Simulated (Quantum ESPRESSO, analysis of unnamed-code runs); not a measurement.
# GaN (F-43m):H_i (0), modes by finite differences (Quantum ESPRESSO), part 2 of 2

Aim: the highest vibrational modes at H_i in GaN (F-43m), charge 0, from forces under small displacements. Model: a cell of 54 host atoms with 1 H put in.

Quantum ESPRESSO 7.5; Quantum ESPRESSO plane-wave DFT, PBE, GBRV 1.5 PBE potentials; relaxation and finite-displacement force constants of a defect supercell.

So far: The structure; Relaxation.

**2. Relaxation (continued)**

Level of this step: Quantum ESPRESSO plane-wave DFT, PBE, GBRV 1.5 PBE potentials; relaxation of all atoms of a defect supercell at fixed charge in a uniform background (Quantum ESPRESSO).

Step by step:

```
step  energy less that of the first step (eV)
   0                                   0.0000
   1                                  -7.0578
   2                                  -8.7685
   3                                  -9.3783
   4                                  -9.8403
   5                                 -10.0195
   6                                 -10.1249
   7                                 -10.1734
   8                                 -10.2158
   9                                 -10.2591
  10                                 -10.2901
  11                                 -10.2945
  12                                 -10.2957
  13                                 -10.2968
  14                                 -10.2975
  15                                 -10.2980
  16                                 -10.2985
  17                                 -10.2989
  18                                 -10.2991
  19                                 -10.2992
```

The atoms that moved most (Å):

```csv
atom,dx,dy,dz,length
Ga33,0.331,-0.324,0.350,0.581
H55,-0.172,0.179,-0.208,0.324
N28,-0.185,0.180,-0.193,0.322
Ga29,0.015,0.085,-0.071,0.112
Ga45,-0.066,0.081,-0.003,0.105
Ga27,-0.068,-0.040,-0.063,0.101
Ga3,0.039,-0.066,0.022,0.080
Ga19,0.014,-0.055,0.044,0.072
```

From the first step to the last the energy fell by 10.299 eV, and the largest move was 0.58 Å (Ga33).

**3. Displaced atoms**

Forces at +u and −u give one row of force constants by a central difference; the threshold is tighter, since small differences of forces are read.

6 atoms, the light atom and those nearest to it (Ga27, N28, Ga29, Ga33, Ga45 and H55) are moved by ±0.015 Å along x, y and z, one at a time: 36 runs. The first:

Contents of pw.in:

```
&CONTROL
  calculation = 'scf'
  prefix = 'pwscf'
  outdir = './tmp'
  pseudo_dir = './pseudo'
  tprnfor = .true.
  disk_io = 'low'
/
&SYSTEM
  ibrav = 0
  A = 9.63996584
  nat = 55
  ntyp = 3
  ecutwfc = 45
  ecutrho = 360
  nbnd = 333
  occupations = 'smearing'
  smearing = 'fd'
  degauss = 0.00073499
  nspin = 2
  starting_magnetization(1) = 0.0263
  starting_magnetization(2) = 0.1
  starting_magnetization(3) = 0.5
  tot_magnetization = 1
  nosym = .true.
/
&ELECTRONS
  conv_thr = 1d-09
  electron_maxstep = 100
  mixing_beta = 0.3
  startingpot = 'file'
  startingwfc = 'file'
/
ATOMIC_SPECIES
Ga    69.7230 ga_pbe_v1.4.uspp.F.UPF
N     14.0070 n_pbe_v1.2.uspp.F.UPF
H      1.0080 h_pbe_v1.4.uspp.F.UPF
CELL_PARAMETERS alat
   0.0000000000    0.7071067810    0.7071067810
   0.7071067810    0.0000000000    0.7071067810
   0.7071067810    0.7071067810    0.0000000000
ATOMIC_POSITIONS alat
Ga    -0.0001793552   -0.0008887173    0.0002647897
N      0.1183427334    0.1165792042    0.1187284023
[... 13 atom lines left out ...]
N      0.8271850925    0.3507110575    0.5896582829
[... 11 atom lines left out ...]
N      0.5695865840    0.6084993697    0.5690529799
[... 3 atom lines left out ...]
N      0.5886746345    0.3504469271    0.8280727006
Ga     0.7394711932    0.4382928220    0.7407904211
N      0.8274185531    0.5891554226    0.8280089086
[... 20 atom lines left out ...]
H      0.6325176983    0.5466502195    0.6263218757
K_POINTS gamma
```

On the command line:

```console
OMP_NUM_THREADS=1 mpirun -n 4 pw.x -in pw.in > pw.out
```

Log:

```text
[shortened: banners, details of potentials and solvers, and blank lines are left out]
[banner, memory and clock lines left out]
     gamma-point specific algorithms are used
     one sub-group per band group will be used
     bravais-lattice index     =            0
     lattice parameter (alat)  =      18.2169  a.u.
     unit-cell volume          =    4274.7241 (a.u.)^3
     number of atoms/cell      =           55
     number of atomic types    =            3
     number of electrons       =       649.00 (up: 325.00, down: 324.00)
     number of Kohn-Sham states=          333
     kinetic-energy cutoff     =      45.0000  Ry
     charge density cutoff     =     360.0000  Ry
     scf convergence threshold =      1.0E-09
     mixing beta               =       0.3000
     number of iterations used =            8  plain     mixing
     Exchange-correlation=  SLA  PW   PBX  PBC
                           (   1   4   3   4   0   0   0)
     crystal axes: (cart. coord. in units of alat)
[...]
total energy              =  -11760.38244473 Ry
     estimated scf accuracy    <       0.41910954 Ry
     total magnetization       =     1.00 Bohr mag/cell
[...]
iteration # 12     ecut=    45.00 Ry     beta= 0.30
[...]
k = 0.0000 0.0000 0.0000 ( 11038 PWs)   bands (ev):
   -83.3511 -83.0822 -83.0810 -82.3465 -82.3452 -82.3451 -82.3435 -82.3391
[...]
k = 0.0000 0.0000 0.0000 ( 11038 PWs)   bands (ev):
   -83.3417 -83.0779 -83.0766 -82.3458 -82.3443 -82.3442 -82.3428 -82.3382
[...]
the spin up/dw Fermi energies are    12.6310   11.8624 ev
!    total energy              =  -11760.30888847 Ry
     estimated scf accuracy    <          8.7E-10 Ry
[...]
total magnetization       =     1.00 Bohr mag/cell
     absolute magnetization    =     1.06 Bohr mag/cell
     convergence has been achieved in  12 iterations
     Forces acting on atoms (cartesian axes, Ry/au):
     atom    1 type  1   force =     0.00014214   -0.00002515   -0.00003947
[...]
Total force =     0.012304     Total SCF correction =     0.000140
```

Force on H55 when it is itself moved (eV/Å):

```
move       Fx       Fy       Fz
  −x   0.2563  -0.2462   0.2289
  +x  -0.2534   0.2324  -0.2231
  −y  -0.2333   0.2463  -0.2207
  +y   0.2453  -0.2498   0.2258
  −z   0.2305  -0.2284   0.2175
  +z  -0.2214   0.2181  -0.2239
```

**4. The modes**

The force constants among the moved atoms are symmetrised, corrected on the diagonal by the sum over all atoms, weighted by the masses and diagonalised.

Frequencies (cm⁻¹): 120, 138, 163, 241, 245, 251, 268, 270, 271, 288, 292, 292, 440, 477, 502, 625, 630, 3651.

The highest, neighbours within 1.3 cm⁻¹ together:

| mode (cm⁻¹) | modes | mostly on | share |
| --- | --- | --- | --- |
| 3651 | 1 | H55 | 0.94 |
| 630 | 1 | N28 | 0.80 |
| 625 | 1 | N28 | 0.79 |
| 502 | 1 | N28 | 0.74 |
| 477 | 1 | H55 | 0.62 |
| 440 | 1 | H55 | 0.51 |
| 292 | 2 | 4 Ga atoms | 0.99 |
| 288 | 1 | 3 Ga atoms | 0.96 |

With one mass changed (modes that lie mostly on that atom and can be followed):

```
atom  new mass (u)  mode (cm⁻¹)  with the new mass (cm⁻¹)  old over new
 H55         2.014         3651                      2655         1.375
```

**5. Summary of results**

```yaml
atoms_displaced: 6
highest_modes: 3651, 630, 625, 502 cm⁻¹
highest_mode_lies_on: H55, share 0.94
```

**Reading.** The highest mode lies at 3651 cm⁻¹, with a share of 0.94 on H55. In the relaxed cell the nearest neighbours of H55 are N28 at 1.01 Å, Ga33 at 1.84 Å and Ga29 at 2.36 Å. Whether the electrons beyond those of H⁺ bind to the hydrogen or fill the cell's lowest conduction state wasn't tested here. A mass of 2.01 u on H55 moves the 3651 cm⁻¹ mode to 2655 cm⁻¹, a ratio of 1.375 against 1.414 for the atom alone on a fixed wall. The host's spectrum isn't part of this session; modes inside it are discrete here only because the other atoms are held. Limits: harmonic modes at zero temperature, one cell at the zone centre, and PBE's own bond lengths, which move frequencies by a few per cent; hydrogen in a bridge or a short hydrogen bond is strongly anharmonic, and modes on the outer displaced atoms depend on the cut.

[Logs are printed without paths, hosts, clocks, repeated set-up lines and the standing remarks that a program may print on its own settings, such as how far it seeks lower states.]

[Hosts, paths, dates, database ids (printed as entryN), source tags and the programs' standing remarks are cut or masked in the printed files.]
